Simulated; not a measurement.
## C on Cu(100): change of the work function

Aim: the work function of Cu(100) at several coverages of C (top site), and the dipole that each adsorbate carries.

Program: an electronic-structure code. Level of theory: plane-wave DFT, PBE, built-in PAW. Results are calculated unless marked as measured.

## Step 1: Starting point

The cell holds 4 atoms: 4 Cu. Cell: a = 2.553 Å, b = 2.553 Å, c = 23.415 Å, α = 90.0°, β = 90.0°, γ = 90.0°. Vacuum lies along c.

## Step 2: The clean slab

The bare slab comes first, as the zero from which every change is counted. The two lowest layers are held at bulk places and the upper ones relax. The dipole correction removes the false field that a one-sided slab makes across the periodic vacuum, so each face gets a flat vacuum level of its own.

Contents of input.yaml:

```yaml
crystal:
  lattice:
    - [2.5526554801, 0.0, 0.0]
    - [0.0, 2.5526554801, 0.0]
    - [0.0, 0.0, 23.415]
  atoms:
    - { symbol: Cu, position: [0.5, 0.5, 0.3843689942] }
    - { symbol: Cu, position: [0.0, 0.0, 0.4614563314] }
    - { symbol: Cu, position: [0.5, 0.5, 0.5385436686] }
    - { symbol: Cu, position: [0.0, 0.0, 0.6156310058] }
kpoints:
  mp_grid: { grid: [12, 12, 1] }
hamiltonian:
  xc: pbe
scf:
  occupations: { method: fermi_dirac, width: 0.1 }
  convergence: { dr2_threshold: 1.0e-08 }
efield:
  axis: 3
  dipole_correction: true
  ramp_position: 0.97
  ramp_width: 0.06
relax:
  f_tol: 0.02
  max_steps: 60
  constraints: [{ sites: [0, 1] }]
output:
  write_potential: true
  write_density: true
  volumetric_format: npy
```

The run is started by

```console
$ dft run input.yaml --threads 4 --pin off --max-ram 12288MiB --backend cpu --events-out ev --progress --plain --runs-dir out
```

Numbers of over 12 decimals in the logs are rounded to 6 here.

Output:

```text
Engine: dft, aarch64-unknown-linux-gnu
Pseudopotentials: kind: paw
Pseudopotential: Cu, paw, valence charge 19, recommended cutoff 420 eV (normal), Cu.paw
Functional definition: PBE
  parameter kappa = 0.804
  parameter beta = 0.066725
  exchange = pbe_x(kappa = kappa, mu = beta*pi^2/3)
  correlation = pbe_c(beta = beta)
Crystal: 4 atoms, lattice volume = 152.573 Å³
Basis set: ecut = 420 eV, 3011 PW (Γ), exchange–correlation on 36×36×320 points (8 copies of the dense FFT grid, shifted against one another)
Bands: 46, of which v1, the nominal top of the filled ones, is band 38 counted from 1 (37 counted from 0)
Symmetry: 8 space group operations
k-points: 28 of 144
Non-local potential: Cu, projectors of the file, l = 0: 3, l = 1: 2, l = 2: 3, l = 3: 1
PAW form: soft (Blöchl's): semilocal exchange-correlation on the pseudo side does not see the compensation charge
PAW one-centre angular grid: Cu, 590 points (default); XC on 64 Gauss nodes
Initial density: superposition of atomic densities (neutral atoms: chi_scale 0, normalization atom), corrected by the library's trained network
Initial wavefunctions: pseudopotential atomic-orbital guess
Functional: x = pbe(κ = 0.804, μ = 0.219515), c = pbe(β = 0.066725)
SCF iter   1: F=—  HF=-26499.487320 eV  |F-HF|=—  |Δ(HF+E_count)|=         —  Δρ=1.44e-3  dr2=1.11e-2  ethr=1.77e-3  p=-0.000 e·Å  D=-7.17e-15 V/Å  ΔV_dip=0.00 eV  dr2_dipole=9.36e-9  V_vac-E_F(+/−)=4.49/4.49 eV  ⟨swp⟩=8.7  Hψ=5648  notcnv=0  defer=4
efield: sawtooth ramp at fractional position 0.9700 (set: `efield.ramp_position`, or a place that a band, a saddle search or an elastic batch's reference lends), width 0.0600; the density the first Hamiltonian is built on has a dipole p = -0.000 e·Å; the dipole correction subtracts the counter field D = -7.17e-15 V/Å, which shifts the + side's vacuum level by +0.00 eV against the − side's; the planar-averaged density in the ramp window peaks in size at 3.2e-5 e/Å³
preconditioner: auto → LDOS  [metal: Δε(μ)=0.060 eV  Ē_g=8.062 eV  σ=0.100 eV  W_gap=0.15  n_scr=18 (ndim 8)  ℏωp=19.9 eV  f_vac=0.639  D(μ)=1.29/eV (n_scr^D=8)  β→1.0]
SCF iter   2: F=—  HF=-26499.492234 eV  |F-HF|=—  |Δ(HF+E_count)|=   4.91e-3  Δρ=1.83e-3  dr2=4.23e-3  ethr=1.46e-5  p=-0.000 e·Å  D=-6.15e-6 V/Å  ΔV_dip=0.00 eV  dr2_dipole=8.99e-8  V_vac-E_F(+/−)=4.58/4.58 eV  ⟨swp⟩=2.9  Hψ=2867  notcnv=0  defer=39
SCF iter   3: F=—  HF=-26499.491934 eV  |F-HF|=—  |Δ(HF+E_count)|=   3.00e-4  Δρ=1.46e-3  dr2=1.64e-3  ethr=5.57e-6  p=-0.000 e·Å  D=-3.99e-5 V/Å  ΔV_dip=0.00 eV  dr2_dipole=2.09e-7  V_vac-E_F(+/−)=4.57/4.57 eV  ⟨swp⟩=2.5  Hψ=2210  notcnv=0  defer=39
SCF iter   4: F=—  HF=-26499.491508 eV  |F-HF|=—  |Δ(HF+E_count)|=   4.25e-4  Δρ=1.91e-4  dr2=1.24e-4  ethr=2.16e-6  p=0.000 e·Å  D=2.29e-5 V/Å  ΔV_dip=-0.00 eV  dr2_dipole=3.76e-9  V_vac-E_F(+/−)=4.57/4.57 eV  ⟨swp⟩=2.0  Hψ=1832  notcnv=0  defer=39
SCF iter   5: F=—  HF=-26499.491515 eV  |F-HF|=—  |Δ(HF+E_count)|=   6.70e-6  Δρ=1.10e-4  dr2=2.44e-5  ethr=1.63e-7  p=-0.000 e·Å  D=-1.13e-5 V/Å  ΔV_dip=0.00 eV  dr2_dipole=1.49e-9  V_vac-E_F(+/−)=4.58/4.58 eV  ⟨swp⟩=2.1  Hψ=1761  notcnv=0  defer=39
SCF iter   6: F=—  HF=-26499.491522 eV  |F-HF|=—  |Δ(HF+E_count)|=   7.00e-6  Δρ=1.05e-4  dr2=1.04e-5  ethr=3.21e-8  p=0.000 e·Å  D=2.18e-5 V/Å  ΔV_dip=-0.00 eV  dr2_dipole=1.22e-8  V_vac-E_F(+/−)=4.58/4.58 eV  ⟨swp⟩=2.0  Hψ=1843  notcnv=0  defer=39
SCF iter   7: F=—  HF=-26499.491515 eV  |F-HF|=—  |Δ(HF+E_count)|=   7.04e-6  Δρ=2.78e-5  dr2=8.10e-7  ethr=1.37e-8  p=0.000 e·Å  D=4.93e-6 V/Å  ΔV_dip=-0.00 eV  dr2_dipole=2.35e-11  V_vac-E_F(+/−)=4.58/4.58 eV  ⟨swp⟩=2.1  Hψ=1733  notcnv=0  defer=39
SCF iter   8: F=—  HF=-26499.491526 eV  |F-HF|=—  |Δ(HF+E_count)|=   1.13e-5  Δρ=2.01e-5  dr2=4.10e-7  ethr=1.07e-9  p=0.000 e·Å  D=3.53e-6 V/Å  ΔV_dip=-0.00 eV  dr2_dipole=2.39e-9  V_vac-E_F(+/−)=4.58/4.58 eV  ⟨swp⟩=2.0  Hψ=1851  notcnv=0  defer=39
SCF iter   9: F=—  HF=-26499.491526 eV  |F-HF|=—  |Δ(HF+E_count)|=   1.27e-7  Δρ=8.58e-6  dr2=8.09e-8  ethr=5.39e-10  p=0.000 e·Å  D=5.33e-7 V/Å  ΔV_dip=-0.00 eV  dr2_dipole=3.71e-10  V_vac-E_F(+/−)=4.58/4.58 eV  ⟨swp⟩=2.0  Hψ=1812  notcnv=0  defer=39
SCF iter  10: F=-26499.491526 eV  HF=-26499.491526 eV  |F-HF|=5.55e-8  |Δ(HF+E_count)|=   3.77e-8  Δρ=1.16e-6  dr2=1.64e-9  ethr=1.32e-11  p=0.000 e·Å  D=2.47e-7 V/Å  ΔV_dip=-0.00 eV  dr2_dipole=7.83e-12  V_vac-E_F(+/−)=4.58/4.58 eV  ⟨swp⟩=8.1  Hψ=9194  notcnv=0
SCF 1 converged in 10 iterations: F = -26499.491526 eV  dr2 = 1.64e-9
  greatest PAW one-centre occupation: 1.000 electrons in one spin orbital (limit 2), on the Cu atom at site 3 (counted from 0), in its partial waves of l = 0
relax step   1: F+E_penalty+E_count = -26499.49152650 eV  Δ(F+E_penalty+E_count) = +0.000e0 eV  max|allowed force component| = 2.181e-1 eV/Å  Δτ_max = 0.0000 Å  (10 SCF iters, accepted)
Initial density: handed on by an earlier stage of this run
Initial wavefunctions: those handed on with the density
iter 1 solved again at ethr=4.94e-7 eV; its pass at ethr=3.10e-3 eV (dr2=3.76e-4 eV) is discarded
SCF iter   1: F=—  HF=-26499.493642 eV  |F-HF|=—  |Δ(HF+E_count)|=         —  Δρ=7.18e-4  dr2=3.81e-4  ethr=4.94e-7  p=0.000 e·Å  D=6.55e-7 V/Å  ΔV_dip=-0.00 eV  dr2_dipole=5.33e-7  V_vac-E_F(+/−)=4.58/4.58 eV  ⟨swp⟩=2.8  Hψ=4247  notcnv=0  defer=52
efield: sawtooth ramp at fractional position 0.9700 (set: `efield.ramp_position`, or a place that a band, a saddle search or an elastic batch's reference lends), width 0.0600; the density the first Hamiltonian is built on has a dipole p = 0.000 e·Å; the dipole correction subtracts the counter field D = 6.55e-7 V/Å, which shifts the + side's vacuum level by -0.00 eV against the − side's; the planar-averaged density in the ramp window peaks in size at 2.3e-5 e/Å³
preconditioner: auto → LDOS  [metal: Δε(μ)=0.090 eV  Ē_g=8.129 eV  σ=0.100 eV  W_gap=0.22  n_scr=18 (ndim 8)  ℏωp=19.9 eV  f_vac=0.638  D(μ)=1.28/eV (n_scr^D=8)  β→1.0]
SCF iter   2: F=—  HF=-26499.493463 eV  |F-HF|=—  |Δ(HF+E_count)|=   1.80e-4  Δρ=1.93e-4  dr2=8.92e-5  ethr=4.94e-7  p=0.000 e·Å  D=2.69e-4 V/Å  ΔV_dip=-0.01 eV  dr2_dipole=1.27e-5  V_vac-E_F(+/−)=4.58/4.58 eV  ⟨swp⟩=2.1  Hψ=2198  notcnv=0  defer=52
SCF iter   3: F=—  HF=-26499.493458 eV  |F-HF|=—  |Δ(HF+E_count)|=   4.73e-6  Δρ=1.84e-4  dr2=3.53e-5  ethr=1.17e-7  p=0.000 e·Å  D=1.03e-4 V/Å  ΔV_dip=-0.00 eV  dr2_dipole=5.88e-7  V_vac-E_F(+/−)=4.58/4.58 eV  ⟨swp⟩=2.0  Hψ=1859  notcnv=0  defer=52
SCF iter   4: F=—  HF=-26499.493455 eV  |F-HF|=—  |Δ(HF+E_count)|=   2.82e-6  Δρ=9.12e-5  dr2=8.65e-6  ethr=4.64e-8  p=0.000 e·Å  D=1.63e-4 V/Å  ΔV_dip=-0.00 eV  dr2_dipole=1.04e-7  V_vac-E_F(+/−)=4.58/4.58 eV  ⟨swp⟩=2.0  Hψ=1849  notcnv=0  defer=52
SCF iter   5: F=—  HF=-26499.493458 eV  |F-HF|=—  |Δ(HF+E_count)|=   3.12e-6  Δρ=2.20e-5  dr2=5.03e-7  ethr=1.14e-8  p=0.000 e·Å  D=1.56e-4 V/Å  ΔV_dip=-0.00 eV  dr2_dipole=1.16e-8  V_vac-E_F(+/−)=4.58/4.58 eV  ⟨swp⟩=2.0  Hψ=1786  notcnv=0  defer=52
SCF iter   6: F=—  HF=-26499.493458 eV  |F-HF|=—  |Δ(HF+E_count)|=   2.31e-7  Δρ=1.23e-5  dr2=1.50e-7  ethr=6.62e-10  p=0.000 e·Å  D=1.63e-4 V/Å  ΔV_dip=-0.00 eV  dr2_dipole=2.72e-9  V_vac-E_F(+/−)=4.58/4.58 eV  ⟨swp⟩=2.0  Hψ=1850  notcnv=0  defer=52
SCF iter   7: F=-26499.493458 eV  HF=-26499.493458 eV  |F-HF|=7.91e-9  |Δ(HF+E_count)|=   8.22e-8  Δρ=2.24e-6  dr2=5.36e-9  ethr=1.32e-11  p=0.000 e·Å  D=1.65e-4 V/Å  ΔV_dip=-0.00 eV  dr2_dipole=5.96e-12  V_vac-E_F(+/−)=4.58/4.58 eV  ⟨swp⟩=8.1  Hψ=9402  notcnv=0
SCF 2 converged in 7 iterations: F = -26499.493458 eV  dr2 = 5.36e-9
  greatest PAW one-centre occupation: 1.000 electrons in one spin orbital (limit 2), on the Cu atom at site 0 (counted from 0), in its partial waves of l = 0
relax step   2: F+E_penalty+E_count = -26499.49345845 eV  Δ(F+E_penalty+E_count) = -1.932e-3 eV  max|allowed force component| = 1.395e-1 eV/Å  Δτ_max = 0.0117 Å  (7 SCF iters, accepted)
SCF iter   1: F=—  HF=-26499.495296 eV  |F-HF|=—  |Δ(HF+E_count)|=         —  Δρ=1.19e-3  dr2=9.92e-4  ethr=1.36e-5  p=0.000 e·Å  D=1.65e-4 V/Å  ΔV_dip=-0.00 eV  dr2_dipole=3.18e-9  V_vac-E_F(+/−)=4.58/4.58 eV  ⟨swp⟩=3.2  Hψ=3121  notcnv=0  defer=52
efield: sawtooth ramp at fractional position 0.9700 (set: `efield.ramp_position`, or a place that a band, a saddle search or an elastic batch's reference lends), width 0.0600; the density the first Hamiltonian is built on has a dipole p = 0.000 e·Å; the dipole correction subtracts the counter field D = 1.65e-4 V/Å, which shifts the + side's vacuum level by -0.00 eV against the − side's; the planar-averaged density in the ramp window peaks in size at 2.2e-5 e/Å³
preconditioner: auto → LDOS  [metal: Δε(μ)=0.088 eV  Ē_g=8.129 eV  σ=0.100 eV  W_gap=0.21  n_scr=18 (ndim 8)  ℏωp=19.9 eV  f_vac=0.638  D(μ)=1.29/eV (n_scr^D=8)  β→1.0]
SCF iter   2: F=—  HF=-26499.494825 eV  |F-HF|=—  |Δ(HF+E_count)|=   4.71e-4  Δρ=3.85e-4  dr2=2.55e-4  ethr=1.31e-6  p=0.000 e·Å  D=5.86e-4 V/Å  ΔV_dip=-0.01 eV  dr2_dipole=3.47e-5  V_vac-E_F(+/−)=4.57/4.58 eV  ⟨swp⟩=2.0  Hψ=2546  notcnv=0  defer=52
SCF iter   3: F=—  HF=-26499.494799 eV  |F-HF|=—  |Δ(HF+E_count)|=   2.58e-5  Δρ=4.05e-4  dr2=1.71e-4  ethr=3.36e-7  p=0.000 e·Å  D=4.58e-4 V/Å  ΔV_dip=-0.01 eV  dr2_dipole=3.20e-6  V_vac-E_F(+/−)=4.57/4.58 eV  ⟨swp⟩=2.2  Hψ=2080  notcnv=0  defer=52
SCF iter   4: F=—  HF=-26499.494776 eV  |F-HF|=—  |Δ(HF+E_count)|=   2.40e-5  Δρ=6.85e-5  dr2=6.36e-6  ethr=2.25e-7  p=0.000 e·Å  D=4.56e-4 V/Å  ΔV_dip=-0.01 eV  dr2_dipole=2.49e-7  V_vac-E_F(+/−)=4.57/4.58 eV  ⟨swp⟩=2.0  Hψ=1803  notcnv=0  defer=52
SCF iter   5: F=—  HF=-26499.494796 eV  |F-HF|=—  |Δ(HF+E_count)|=   2.04e-5  Δρ=2.59e-5  dr2=9.69e-7  ethr=8.37e-9  p=0.000 e·Å  D=4.76e-4 V/Å  ΔV_dip=-0.01 eV  dr2_dipole=9.11e-8  V_vac-E_F(+/−)=4.57/4.58 eV  ⟨swp⟩=2.9  Hψ=1992  notcnv=0  defer=52
SCF iter   6: F=—  HF=-26499.494796 eV  |F-HF|=—  |Δ(HF+E_count)|=   1.95e-7  Δρ=7.49e-6  dr2=6.43e-8  ethr=1.27e-9  p=0.000 e·Å  D=4.75e-4 V/Å  ΔV_dip=-0.01 eV  dr2_dipole=4.70e-9  V_vac-E_F(+/−)=4.57/4.58 eV  ⟨swp⟩=2.0  Hψ=1717  notcnv=0  defer=52
SCF iter   7: F=—  HF=-26499.494796 eV  |F-HF|=—  |Δ(HF+E_count)|=   2.25e-7  Δρ=3.81e-6  dr2=1.47e-8  ethr=1.32e-11  p=0.000 e·Å  D=4.89e-4 V/Å  ΔV_dip=-0.01 eV  dr2_dipole=1.12e-10  V_vac-E_F(+/−)=4.57/4.58 eV  ⟨swp⟩=9.8  Hψ=9018  notcnv=0
SCF iter   8: F=—  HF=-26499.494796 eV  |F-HF|=—  |Δ(HF+E_count)|=   7.59e-8  Δρ=3.61e-6  dr2=1.52e-8  ethr=1.32e-11  p=0.000 e·Å  D=4.94e-4 V/Å  ΔV_dip=-0.01 eV  dr2_dipole=3.72e-10  V_vac-E_F(+/−)=4.57/4.58 eV  ⟨swp⟩=9.1  Hψ=8386  notcnv=0
SCF iter   9: F=-26499.494796 eV  HF=-26499.494796 eV  |F-HF|=1.08e-9  |Δ(HF+E_count)|=   1.26e-8  Δρ=1.23e-6  dr2=2.58e-9  ethr=1.32e-11  p=0.000 e·Å  D=4.96e-4 V/Å  ΔV_dip=-0.01 eV  dr2_dipole=1.01e-10  V_vac-E_F(+/−)=4.57/4.58 eV  ⟨swp⟩=6.8  Hψ=8438  notcnv=0
SCF 3 converged in 9 iterations: F = -26499.494796 eV  dr2 = 2.58e-9
relax step   3: F+E_penalty+E_count = -26499.49479638 eV  Δ(F+E_penalty+E_count) = -1.338e-3 eV  max|allowed force component| = 2.096e-3 eV/Å  Δτ_max = 0.0196 Å  (9 SCF iters, accepted)
NSCF: frozen V_eff on 28 k-points
the band table was solved once a step of the walk had ended and its energy, with any forces and stress, was formed, with the checks that follow a solve (6803 applications of the Hamiltonian). They found nothing against the state; the energy, forces and stress were not computed again (output.eigenvalues in the input reference)
WARN: The output density's exchange-correlation potential varies sharply where the density is thin. Do not read a vacuum level from v_tot or v_xc, or from such a field of the output density. On a cell that repeats whose density bears no net charge and no dipole along the vacuum's axis use v_es (v_loc + v_h of the components); under efield.dipole_correction with no amplitude use v_es + v_field, which holds any externa [...]
SCF converged after 9 iterations
Free energy (F): -26499.494796 eV
Harris-Foulkes:  -26499.494796 eV  (|F-HF|=1.08e-9)
Internal energy: -26499.450325 eV  (E = F + TS)
E sigma→0 (E₀):  -26499.472561 eV
Entropy (-TS):   -0.044472 eV (-11.118 meV/atom)
Fermi energy:    2.077824 eV
Dipole field:    D = 0.000480 V/Å  (p = 0.000405 e·Å, saw-weighted, corrected)
Work function:   Φ+ = 4.5707 eV   Φ− = 4.5819 eV
Levels:          The Fermi level and band energies are counted from a zero that moves with the ramp; work functions are not
--- Per-component energies (eV) ---
  E_band       = -2536.166481
  E_kinetic    = 1198.309528
  E_local      = -168854.316736  (includes V_loc(G=0)·N_el)
  E_nonlocal   = 1567.140432
  E_hartree    = 82915.850747
  E_xc         = -355.051919
  E_vxc        = -457.887175  (∫ρ·V_xc dr)
  E_paw        = -6658.907342  (= ΣΔE_a)
  E_vpaw       = -1821.114881  (= ΣTr[D̂ρ^β])
  E_aug_tail   = 0.001125  (compensation charges beyond the density's cutoff)
  E_efield     = 0.000000  (sawtooth field / dipole correction)
  E_vefield    = -0.000313  (∫n·V_field dr)
  E_ewald      = 63687.523840
  E_smearing   = -0.044472  (= −TS)
  E_closure    = -0.000000  (closes the sum)
  Σ components = -26499.494796   (vs F -26499.494796, Δ=0.00e0)
--- Forces (eV/Å), atoms counted from 1 ---
  atom   1  Cu     0.00000000     0.00000000     0.10441413
  atom   2  Cu    -0.00000000     0.00000000    -0.10661282
  atom   3  Cu     0.00000000     0.00000000     0.00010979
  atom   4  Cu     0.00000000     0.00000000     0.00209603
  max |Σ_I F_I| component: 7.12e-6 eV/Å
--- Band table (eV; the first three rows and the last of 28) ---
  k-point 0: bands = [... 34 lower, 0.3997, 0.6183, 0.6474, 0.6474, 0.6479, 1.6164, 3.1949, 6.4525, ... 4 higher]
  k-point 1: bands = [... 34 lower, 0.4671, 0.5052, 0.5494, 0.6055, 0.6780, 1.9009, 3.5303, 6.6065, ... 4 higher]
  k-point 2: bands = [... 34 lower, 0.4625, 0.4862, 0.5546, 0.6159, 0.6727, 2.5350, 4.3478, 7.0666, ... 4 higher]
  k-point 27: bands = [... 34 lower, 1.0039, 1.0231, 4.5597, 4.5597, 6.7457, 6.7457, 9.5125, 9.5174, ... 4 higher]
--- Relaxed structure (3 steps of the walk, 3 accepted, 0 SCFs on fresh bases) ---
  F+E_penalty+E_count = -26499.49479638 eV   max|allowed force component| = 2.096e-3 eV/Å
  atoms:
    - { symbol: Cu, position: [0.5, 0.5, 0.384369] }
    - { symbol: Cu, position: [0.0, 0.0, 0.461456] }
    - { symbol: Cu, position: [0.5, 0.5, 0.539882] }
    - { symbol: Cu, position: [0, 0.0, 0.615758] }
```

It took 19 s on 4 threads of Arm Neoverse V1, shared host; peak memory 0.5 GiB; 72 s of CPU time.

Relaxation path:

| step | energy less that of the first step (eV) | largest force component (eV/Å) |
| --- | --- | --- |
| 1 | 0.0000 | 0.2181 |
| 2 | -0.0019 | 0.1395 |
| 3 | -0.0033 | 0.0021 |

The run keeps the 8 symmetry operations that it works with, so distortions that break them were not tested.

The atoms that moved most (Å):

| atom | dx | dy | dz | length |
| --- | --- | --- | --- | --- |
| Cu3 | 0.000 | 0.000 | 0.031 | 0.031 |

The relaxed structure:

```cif
data_structure
_symmetry_space_group_name_H-M 'P 1'
_symmetry_Int_Tables_number 1
_cell_length_a 2.5527
_cell_length_b 2.5527
_cell_length_c 23.4150
_cell_angle_alpha 90.000
_cell_angle_beta 90.000
_cell_angle_gamma 90.000
_cell_volume 152.57
loop_
_atom_site_label
_atom_site_type_symbol
_atom_site_fract_x
_atom_site_fract_y
_atom_site_fract_z
_atom_site_occupancy
Cu1 Cu 0.50000 0.50000 0.38437 1
Cu2 Cu 0.00000 0.00000 0.46146 1
Cu3 Cu 0.50000 0.50000 0.53988 1
Cu4 Cu 0.00000 0.00000 0.61576 1
```

Numbers from this step:

```yaml
energy_at_zero_smearing: -26499.4726 eV
work_function_upper_face: 4.571 eV
dipole_along_the_normal: 4.05e-4 e·Å
```

Running mean over 1.805 Å of the planar mean; the ramp of the sawtooth is left out. Electron's electrostatic potential energy less the Fermi level against z:

| z (Å) | electron's electrostatic potential energy less the Fermi level (eV) |
| --- | --- |
| 3.0 | 4.58 |
| 3.5 | 4.58 |
| 4.0 | 4.58 |
| 4.5 | 4.58 |
| 5.0 | 4.58 |
| 5.5 | 4.57 |
| 6.0 | 4.54 |
| 6.5 | 4.45 |
| 7.0 | 4.10 |
| 7.5 | 2.70 |
| 8.0 | -1.44 |
| 8.5 | -6.20 |
| 9.0 | -8.30 |
| 9.5 | -8.63 |
| 10.0 | -8.72 |
| 10.5 | -8.78 |
| 11.0 | -8.72 |
| 11.5 | -8.54 |
| 12.0 | -8.55 |
| 12.5 | -8.77 |
| 13.0 | -8.94 |
| 13.5 | -9.00 |
| 14.0 | -8.80 |
| 14.5 | -8.20 |
| 15.0 | -5.53 |
| 15.5 | -0.619 |
| 16.0 | 3.08 |
| 16.5 | 4.18 |
| 17.0 | 4.46 |
| 17.5 | 4.54 |
| 18.0 | 4.56 |
| 18.5 | 4.57 |
| 19.0 | 4.57 |
| 19.5 | 4.57 |
| 20.0 | 4.57 |

The relaxation took 3 steps and lowered the energy by 0.0033 eV; the largest force on the free atoms ends at 0.0021 eV/Å.

The work function of the upper face is 4.57 eV.

(Part 1 of 5 ends here.)

[Logs are printed without paths, hosts, clocks, repeated set-up lines and the standing remarks that a program may print on its own settings, such as how far it seeks lower states.]

[Hosts, paths, dates, database ids (printed as entryN), source tags and the programs' standing remarks are cut or masked in the printed files.]

[Maps of the electrostatic potential energy from the program leave out the sawtooth potential of an applied field or a dipole correction, so their vacuum need not be flat; planar profiles and work functions include it.]
